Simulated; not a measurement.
## The MXene Ti3C2: bands and core levels

Aim: core-level components, unfolded bands and work function of the MXene Ti3C2.

Method: DFT, PBE, plane-wave PAW, default files, scalar-relativistic.

This is a report of a sequence of runs, with most program output left out.

**1. Starting point**

The cell holds 5 atoms: 3 Ti and 2 C. Cell: a = 3.050 Å, b = 3.050 Å, c = 19.800 Å, α = 90.0°, β = 90.0°, γ = 120.0°. It derives from Ti3C2. How the cell was made: MXene sheet; termination: bare; lattice typed at the start. Regions: L1, 1 atom (1 Ti); L2, 1 atom (1 C); L3, 1 atom (1 Ti); in, 1 atom (1 C); rest, 1 atom (1 Ti). Vacuum lies along c.

**2. Relaxing the atoms**

The cut or typed positions aren't at rest, and spectra shift with geometry, so the relaxation comes first.

The input, input.yaml:

```yaml
crystal:
  lattice:
    - [3.05, 0.0, 0.0]
    - [-1.525, 2.6413774815, 0.0]
    - [0.0, 0.0, 19.8]
  atoms:
    - { symbol: Ti, position: [0.333333333, 0.666666667, 0.621212121] }
    - { symbol: C, position: [0.0, 0.0, 0.560606061] }
    - { symbol: Ti, position: [0.666666667, 0.333333333, 0.5] }
    - { symbol: C, position: [0.333333333, 0.666666667, 0.439393939] }
    - { symbol: Ti, position: [0.0, 0.0, 0.378787879] }
kpoints:
  mp_grid: { grid: [12, 12, 1] }
scf:
  occupations: { method: fermi_dirac, width: 0.05 }
  n_extra_bands: 8
hamiltonian:
  xc: pbe
  pseudopotentials: { kind: paw }
output:
  forces: true
  write_potential: true
  volumetric_format: []
relax:
  f_tol: 0.03
  max_steps: 45
  cell: { fix: [c, alpha, beta] }
```

Run with:

```console
dft run input.yaml --threads 4 --pin off --max-ram 6144MiB --backend cpu --events-out ev --progress --plain --runs-dir out
```

Elapsed: 9.5 s, on 4 threads of Arm Neoverse V2, shared host; peak memory 0.54 GiB.

The steps of the relaxation:

```tsv
step	energy less that of the first step (eV)	largest force component (eV/Å)	pressure (GPa)	volume (Å³)
1	0.0000	2.2450	0.01	159.51
2	-0.2862	1.1433	-0.09	163.29
3	-0.3575	0.2358	0.43	161.92
4	-0.3714	0.0780	-0.30	164.96
5	-0.3720	0.0438	0.12	164.59
6	-0.3722	0.0006	0.00	164.61
7*	-0.3748	0.0004	0.02	164.61
```

Relaxation steps marked * repeat the geometry before them on a plane-wave basis chosen anew for their cell, so energy and pressure can jump there.

Forces are held to the 12 operations that the run works with; a distortion that breaks them can't arise in this run.

```tsv
cell as run	before	after	change
a (Å)	3.050	3.098	+1.6 %
b (Å)	3.050	3.098	+1.6 %
```

The atoms that moved most (Å, along periodic axes as changes of fractional coordinates times the final cell, across vacuum about the mean position):

```tsv
atom	dx	dy	dz	length
C4	0.000	0.000	-0.116	0.116
C2	0.000	0.000	0.116	0.116
Ti1	0.000	0.000	-0.084	0.084
Ti5	0.000	0.000	0.084	0.084
```

Final coordinates:

```xyz
5
Lattice="3.0983 0.0000 0.0000 -1.5492 2.6832 0.0000 0.0000 0.0000 19.8000" Properties=species:S:1:pos:R:3
Ti    0.0000    1.7888   12.2156
C     0.0000    0.0000   11.2162
Ti    1.5492    0.8944    9.9000
C     0.0000    1.7888    8.5838
Ti    0.0000    0.0000    7.5844
```

This step gave:

```
free energy               : -8002.8627 eV
energy at zero smearing   : -8002.8397 eV
smearing term TS          : 0.04608 eV
Fermi energy              : 2.446 eV
symmetry operations       : 12
pressure                  : 0.01560 GPa
work function, upper face : 4.438 eV
work function, lower face : 4.438 eV
```

The relaxation ends with a largest force component of 4.4e-4 eV/Å.

**3. Bands by layer**

This is the main run. States are solved along the surface zone's path and weighed by where they lie along the normal, since photoemission sees the top layers.

The input, input.yaml:

```yaml
crystal:
  lattice:
    - [3.0983265361, 0.0, 0.0]
    - [-1.549163268, 2.6832294894, 0.0]
    - [0.0, 0.0, 19.8]
  atoms:
    - { symbol: Ti, position: [0.3333333333, 0.6666666667, 0.6169473499] }
    - { symbol: C, position: [0.0, 0.0, 0.5664725885] }
    - { symbol: Ti, position: [0.6666666667, 0.3333333333, 0.5] }
    - { symbol: C, position: [0.3333333333, 0.6666666667, 0.4335274115] }
    - { symbol: Ti, position: [0.0, 0.0, 0.3830526501] }
kpoints:
  mp_grid: { grid: [18, 18, 1] }
scf:
  occupations: { method: fermi_dirac, width: 0.05 }
  n_extra_bands: 8
hamiltonian:
  xc: pbe
  pseudopotentials: { kind: paw }
output:
  forces: true
  write_potential: true
  volumetric_format: []
  efg: { contact_densities: true }
  dos:
    projected: true
    de: 0.05
    e_range: [-30, 12]
    method: { smearing: { sigma: 0.15, scheme: gaussian } }
  eigenstates:
    kpoints:
      - [0.33333333, 0.33333333, 0.0]
      - [0.31666667, 0.31666667, 0.0]
      - [0.3, 0.3, 0.0]
      - [0.28333333, 0.28333333, 0.0]
      - [0.26666667, 0.26666667, 0.0]
      - [0.25, 0.25, 0.0]
      # [... 40 more points ...]
      - [0.36666667, 0.26666667, 0.0]
      - [0.35, 0.3, 0.0]
    e_range: [-8.0, 4.0]
    unfold:
      supercell_matrix: [[1, 0, 0], [0, 1, 0], [0, 0, 1]]
      layers:
        axis: 3
        edges: [0.176768, 0.424242, 0.469697, 0.530303, 0.575758, 0.823232]
```

Elapsed: 6 s, on 4 threads; peak memory 0.59 GiB; 21 s of CPU time.

This step gave:

- free energy: -8002.8625 eV
- energy at zero smearing: -8002.8399 eV
- smearing term TS: 0.04521 eV
- Fermi energy: 2.453 eV
- zero of energy: Fermi level
- share of occupied states in no projected shell: 0.0129 of the occupied states in the window
- DOS at the Fermi level: 5.496 states/eV/cell
- work function, upper face: 4.426 eV
- work function, lower face: 4.426 eV

A(k,E), total over k along the path and E. Zero: Fermi level.

Ten even steps from '0' (0.03 eV⁻¹) to '9' (5.02 eV⁻¹), each cell a mean:
```
544554577679997555675433343445
111223456654345567742111123211
444443234566666653111111112344
443334554555555432122345554444
555434456543334455554321122355
112333333344444444311000012211
000001100111111111221100121000
000000000011111101112322210000
000000011234543322223344210000
111112344443234333332222321111
555556655654445655555556677555
346763223335654333223444456643
764333332321112223432211122467
222234432100000112333222222222
222233221000000002221100000122
111110012100000121112100012211
000000000121112210000122221000
000000000001111000000000000000
000000000000000000000000000000
000000000000000000000000000000
000000000000000000000000000000
000000000000000000000000000000
```
Columns: k along the path (Å⁻¹) from 0 to 3.20; rows upwards: E (eV) from -7.7 to 1.71.

A(k,E), top over k along the path and E. Zero: Fermi level.

Ten even steps from '_' (0.01 eV⁻¹) to '@' (1.72 eV⁻¹), each cell a mean:
```
**++++****++**%%%%####@@@@@@##**++****%%**++==========++++**
::::::::--==++++****++------==++**%%%%==--::......::----::::
++++++++++==------============++++--::........::::::::--==++
**++==--==++****======----------::::::::--++**####****++++**
##****========++**++====--====++++++******==::::::::--==**##
..::::------------==++++****++======--::....______..::--::..
________....____....................::::..________::..______
____________________..........________....::........________
________________..::::======--::::::::::::::::::..__________
............::------==--::::----::::::::........::..........
======--==============------==++==------------==============
::::--====::..::::::::--==--::::::::....::--------------::::
----::....::::::::::....__....::..::::::::............::----
..........::::::..______________....::::::..................
..........::::::__________________..::..________________....
______________......__________......__......________....____
__________________..............__________..........________
______________________......________________________________
____________________________________________________________
____________________________________________________________
____________________________________________________________
____________________________________________________________
```
Columns: k along the path (Å⁻¹) from 0 to 3.20; rows upwards: E (eV) from -7.7 to 1.71.

A(k,E), middle over k along the path and E. Zero: Fermi level.

Ten even steps from '_' (0.01 eV⁻¹) to '@' (1.16 eV⁻¹), each cell a mean:
```
........::::::==++++**%%@@%%**====------::............____..
________....::--==++++======++++++++==..__________......____
::::::::......::--**%%@@@@@@%%##++::..________________..::::
::......::::::--==**%%%%%%%%##**--....________________....::
__....::::----==++--::......::--==--::..______________....__
______..::------::..............----::..____________....____
__________________________________..----::..____..::..______
______________________________________::--==------..________
__________________________________........::::--..__________
..............::......______....................::::........
++++++======----::::::------::----::----====++++++****++++++
::--==++++::......::::--====::::........--==========++==--::
++++--::::--::::::::::..__....::::::::--::............--++++
::::::::::----::..______________..::::::..................::
............::::..________________::::..________________....
______________..::..__________..::::........________....____
__________________::::::..::::::..________..........________
____________________....::::..______________________________
____________________________________________________________
____________________________________________________________
____________________________________________________________
____________________________________________________________
```
Columns: k along the path (Å⁻¹) from 0 to 3.20; rows upwards: E (eV) from -7.7 to 1.71.

Peaks of A(k,E) at the labelled points: for each region the eleven nearest the zero at most, each over 6 % of that point's highest, less those above the energy where the solved bands run out; weight and spread sum the levels within three half widths or 0.3 eV, so near peaks share levels. Peaks of the spectral function, the first 40 of 49 rows:

```tsv
point	weight on	E (eV)	A (1/eV)	weight near the peak	rms spread of levels (eV)
K	total	-4.58	1.86	1	0
K	total	-3.68	4.134	3	0.111
K	total	-2.76	3.495	2	0
K	total	-0.1	3.329	4	0.312
K	total	0.5	3.652	3	0.263
K	total	1.64	3.486	2	0
K	top	-4.58	0.379	0.208	0
K	top	-3.52	0.637	0.466	0.117
K	top	-2.76	0.897	0.523	0
K	top	-0.1	1.537	1.736	0.31
K	top	0.5	1.453	1.275	0.271
K	top	1.64	1.483	0.88	0
K	middle	-4.56	0.16	0.066	0
K	middle	-3.7	0.871	0.545	0.06
K	middle	-2.76	0.777	0.46	0
K	middle	0.5	0.477	0.281	0.029
Γ	total	-5.62	1.641	1	0
Γ	total	-3.06	4.822	3	0.032
Γ	total	-2	3.454	2	0
Γ	total	-0.5	3.034	2	0.084
Γ	total	0.46	4.345	3	0.101
Γ	total	1.56	6.449	4	0.028
Γ	top	-5.62	0.452	0.275	0
Γ	top	-3.06	1.143	0.704	0.033
Γ	top	-2	1.124	0.658	0
Γ	top	-0.5	1.351	0.936	0.084
Γ	top	0.46	0.986	0.62	0.097
Γ	top	1.56	2.218	1.383	0.026
Γ	middle	-5.64	0.452	0.28	0
Γ	middle	-3.06	0.798	0.501	0.025
Γ	middle	0.46	1.679	1.223	0.1
Γ	middle	1.6	1.4	0.838	0.005
M	total	-5.42	1.674	1	0
M	total	-4.02	1.826	1	0
M	total	-2.96	4.945	3	0.01
M	total	-1.92	2.363	2	0.151
M	total	-1.7	2.314	2	0.151
M	total	0.24	3.347	2	0.001
M	total	1.58	2.224	2	0.236
M	top	-5.42	0.308	0.181	0
```

The DOS has structure finer than the step of the table below, so its rows give means over 1 eV, whole bins alone (the curve runs from -13.7 to 2.27 eV). Peaks (eV: height): total -3.9: 5.56, -2.8: 10.6, -0.1: 5.61, 1.7: 7.74; Ti 3d -10.0: 0.995, -2.8: 4.68, -0.1: 4.21, 1.7: 6.74; C 2p -4.7: 1.25, -3.9: 3.23, -2.8: 5.54; C 2s -10.0: 2.92; Ti 4s -10.3: 0.537, -4.7: 0.339, -3.9: 0.613, -0.1: 0.863.

* holds the states left over by the projection beside any projected weight of its own. Table of DOS by E, zero at the Fermi level; means over each step; values in states/eV/cell:

```tsv
E (eV)	total	Ti 3d	C 2p	C 2s	Ti 4s	Ti 4p*
-13	0	0	0	0	0	0
-12	0.196	0.00259	0.00197	0.0819	0.106	0.00384
-11	0.737	0.0497	0.0143	0.386	0.265	0.0218
-10	3.05	0.607	0.0244	2.03	0.304	0.0868
-9	0.0136	0.00249	4.4e-5	0.0102	4.0e-4	4.6e-4
-8	0	0	0	0	0	0
-7	0	0	0	0	0	0
-6	0.0699	0.0216	0.0324	2.9e-4	0.0152	4.6e-4
-5	1.71	0.551	0.845	0.0264	0.265	0.0227
-4	2.72	0.811	1.50	0.0357	0.291	0.0742
-3	6.15	2.62	3.23	0.0474	0.117	0.132
-2	1.44	0.718	0.683	0.00541	0.00852	0.0230
-1	1.46	1.22	0.0687	0.0132	0.114	0.0390
0	4.62	3.50	0.138	0.0706	0.624	0.281
1	3.69	3.24	0.177	0.0152	0.180	0.0846
```

This run's widths, added to any smearing of the DOS itself: Gaussian 0.15 eV, Lorentzian 0.05 eV plus 0.08 an eV of depth. Intensity against binding energy, zero at the Fermi level; values in % of the maximum within 13 eV:

```tsv
binding energy (eV)	21.2 eV	100 eV	150 eV	1486.7 eV	9251.7 eV
-1.0	0.780	1.01	1.01	1.06	0.910
-0.5	1.43	2.06	2.05	2.08	1.87
0.0	32.6	57.5	57.4	57.7	56.6
0.5	36.5	63.9	64.2	69.1	76.2
1.0	18.1	29.4	29.3	21.3	7.13
1.5	11.5	16.2	16.1	11.5	3.16
2.0	27.1	27.6	26.7	18.2	4.61
2.5	57.6	56.5	54.7	39.4	13.2
3.0	88.2	83.7	81.0	58.7	21.4
3.5	43.8	39.5	38.3	35.6	29.9
4.0	39.6	32.1	30.9	34.3	40.4
4.5	22.2	19.4	18.9	22.3	27.3
5.0	19.0	16.9	16.5	21.1	28.5
5.5	8.92	8.06	7.89	10.9	15.4
6.0	2.95	2.85	2.84	4.32	5.32
6.5	1.59	1.71	1.75	3.18	3.47
7.0	1.15	1.42	1.49	3.27	3.36
7.5	0.999	1.45	1.56	4.01	3.98
8.0	1.04	1.77	1.96	5.63	5.46
8.5	1.34	2.64	2.98	9.20	8.70
9.0	2.34	5.11	5.83	18.6	17.1
9.5	5.80	13.3	15.3	49.2	43.9
10.0	10.2	23.7	27.3	89.5	83.1
10.5	7.08	16.6	19.3	68.9	72.3
11.0	3.27	8.23	9.65	38.5	46.3
11.5	-	4.57	5.42	23.9	32.0
12.0	-	2.56	3.03	13.6	18.5
12.5	-	1.45	1.69	7.00	9.05
13.0	-	0.938	1.09	4.19	5.14
13.5	-	0.671	0.772	2.84	3.37
```

Maxima picked by a test of local sharpness, so broad peaks and shoulders can be missing; peaks within 0.45 eV of a curve's cut are left out. Valence peaks, by row:

```tsv
photon energy (eV)	binding energy (eV)	height (% of the maximum within 13 eV)	main shell	its share (%)
21.2	10.05	10.32	Ti 3d	54.22
21.2	4.65	23.13	C 2p	61.73
21.2	3.85	43.58	C 2p	64.95
21.2	2.85	100	C 2p	56.08
21.2	0.15	56.52	Ti 3d	94.46
100	10.05	23.93	C 2s	56.11
100	4.65	20.47	Ti 3d	75.79
100	2.85	95.8	Ti 3d	82
100	0.15	100	Ti 3d	97.43
150	10.05	27.53	C 2s	61.25
150	4.7	19.92	Ti 3d	77.82
150	2.85	92.82	Ti 3d	84.6
150	0.15	100	Ti 3d	96.78
1487	10.05	90.64	C 2s	81.78
1487	4.7	24.2	Ti 3d	41.17
1487	3.85	37.8	Ti 3d	45.86
1487	2.85	65.9	Ti 3d	76.78
1487	0.2	100	Ti 3d	61.48
9252	10.15	85.98	C 2s	65.77
9252	4.75	31.07	Ti 4s	90.04
9252	3.9	43.13	Ti 4s	89.64
9252	0.2	100	Ti 4s	90.33
```

From the Fermi level. Table of planar mean, electrostatic potential by z:

z (Å), planar mean, electrostatic potential (eV) and a bar from the least value:
```
      0.0        4.4 ##############################
      0.5        4.4 ##############################
      1.0        4.4 ##############################
      1.5        4.4 ##############################
      2.0        4.4 ##############################
      2.5        4.4 ##############################
      3.0        4.4 ##############################
      3.5        4.4 ##############################
      4.0        4.4 ##############################
      4.5        4.3 ##############################
      5.0        4.2 ##############################
      5.5        3.7 #############################
      6.0        2.6 ###########################
      6.5       -0.1 #####################
      7.0       -6.7 #########
      7.5      -11.1 
      8.0      -10.6 #
      8.5      -10.2 ##
      9.0       -6.3 #########
      9.5       -8.9 ####
     10.0      -10.9 
     10.5       -6.9 ########
     11.0       -8.0 ######
     11.5      -10.6 #
     12.0      -11.0 
     12.5      -10.1 ##
     13.0       -3.6 ###############
     13.5        1.3 ########################
     14.0        3.2 ############################
     14.5        4.0 #############################
     15.0        4.3 ##############################
     15.5        4.4 ##############################
     16.0        4.4 ##############################
     16.5        4.4 ##############################
     17.0        4.4 ##############################
     17.5        4.4 ##############################
     18.0        4.4 ##############################
     18.5        4.4 ##############################
     19.0        4.4 ##############################
     19.5        4.4 ##############################
```

The intensity has structure finer than the step of the table below, so its rows give means over 1 eV, whole bins alone (the curve runs from -13.7 to 1.38 eV). Peaks (eV: height): Ti L-alpha -10.0: 14.4, -2.8: 99.1, -0.3: 99.7; C K -2.9: 99.9; C K, E along x -2.9: 85.7; C K, E along y -2.9: 85.7; C K, E along z -2.9: 128.

Shapes are the site's partial DOS without matrix elements, which overweights lines from ligand s bands. Table of intensity by emission energy less the core level's binding energy, zero at the Fermi level; means over each step; values in % of the unpolarised maximum:

```tsv
emission energy less the core level's binding energy (eV)	Ti L-alpha	C K	C K, E along x	C K, E along y	C K, E along z
-13	0.913	0.200	0.203	0.203	0.194
-12	2.06	0.351	0.363	0.363	0.326
-11	6.82	0.691	0.759	0.759	0.556
-10	13.2	0.853	0.948	0.948	0.662
-9	6.09	0.659	0.690	0.690	0.596
-8	2.45	0.846	0.848	0.848	0.841
-7	2.60	1.65	1.61	1.61	1.71
-6	7.12	6.86	6.51	6.51	7.56
-5	22.4	26.5	26.9	26.9	25.5
-4	45.5	55.4	60.1	60.1	46.0
-3	89.2	90.6	80.6	80.6	111
-2	54.8	39.9	41.3	41.3	37.2
-1	64.6	6.94	8.02	8.02	4.76
0	70.6	3.40	3.51	3.51	3.00
```

Sums over each group's atoms; left-over states aren't shared out by site. Site centres, by row:

```tsv
group	element	shell	occupied states	centre of occupied part (eV)	centre up to the window's top (eV)
layer 1	Ti	4s	0.702	-4.464	-2.978
layer 1	Ti	3d	2.804	-2.562	-0.3878
layer 2	C	2s	1.336	-9.756	-9.44
layer 2	C	2p	3.235	-3.357	-3.033
layer 3	Ti	4s	0.4993	-8.153	-7.65
layer 3	Ti	3d	2.81	-3.191	-1.557
inner group	C	2s	1.336	-9.756	-9.44
inner group	C	2p	3.235	-3.357	-3.033
other layers	Ti	4s	0.702	-4.464	-2.978
other layers	Ti	3d	2.804	-2.562	-0.3878
```

Shapes are the site's partial DOS without matrix elements, which overweights lines from ligand s bands. Emission peaks, by row:

```tsv
line	energy (eV)	height (%)
Ti L-alpha	-10.05	14.45
Ti L-alpha	-2.85	99.32
Ti L-alpha	-0.35	100
C K	-2.9	100
C K, E along x	-2.95	85.79
C K, E along y	-2.95	85.79
C K, E along z	-2.9	128.9
```

(Continued in part 2 of 2.)

[Logs are printed without paths, hosts, clocks, repeated set-up lines and the standing remarks that a program may print on its own settings, such as how far it seeks lower states.]

[Hosts, paths, dates, database ids (printed as entryN), source tags and the programs' standing remarks are cut or masked in the printed files.]

[Maps of the electrostatic potential energy from the program leave out the sawtooth potential of an applied field or a dipole correction, so their vacuum need not be flat; work functions include it.]
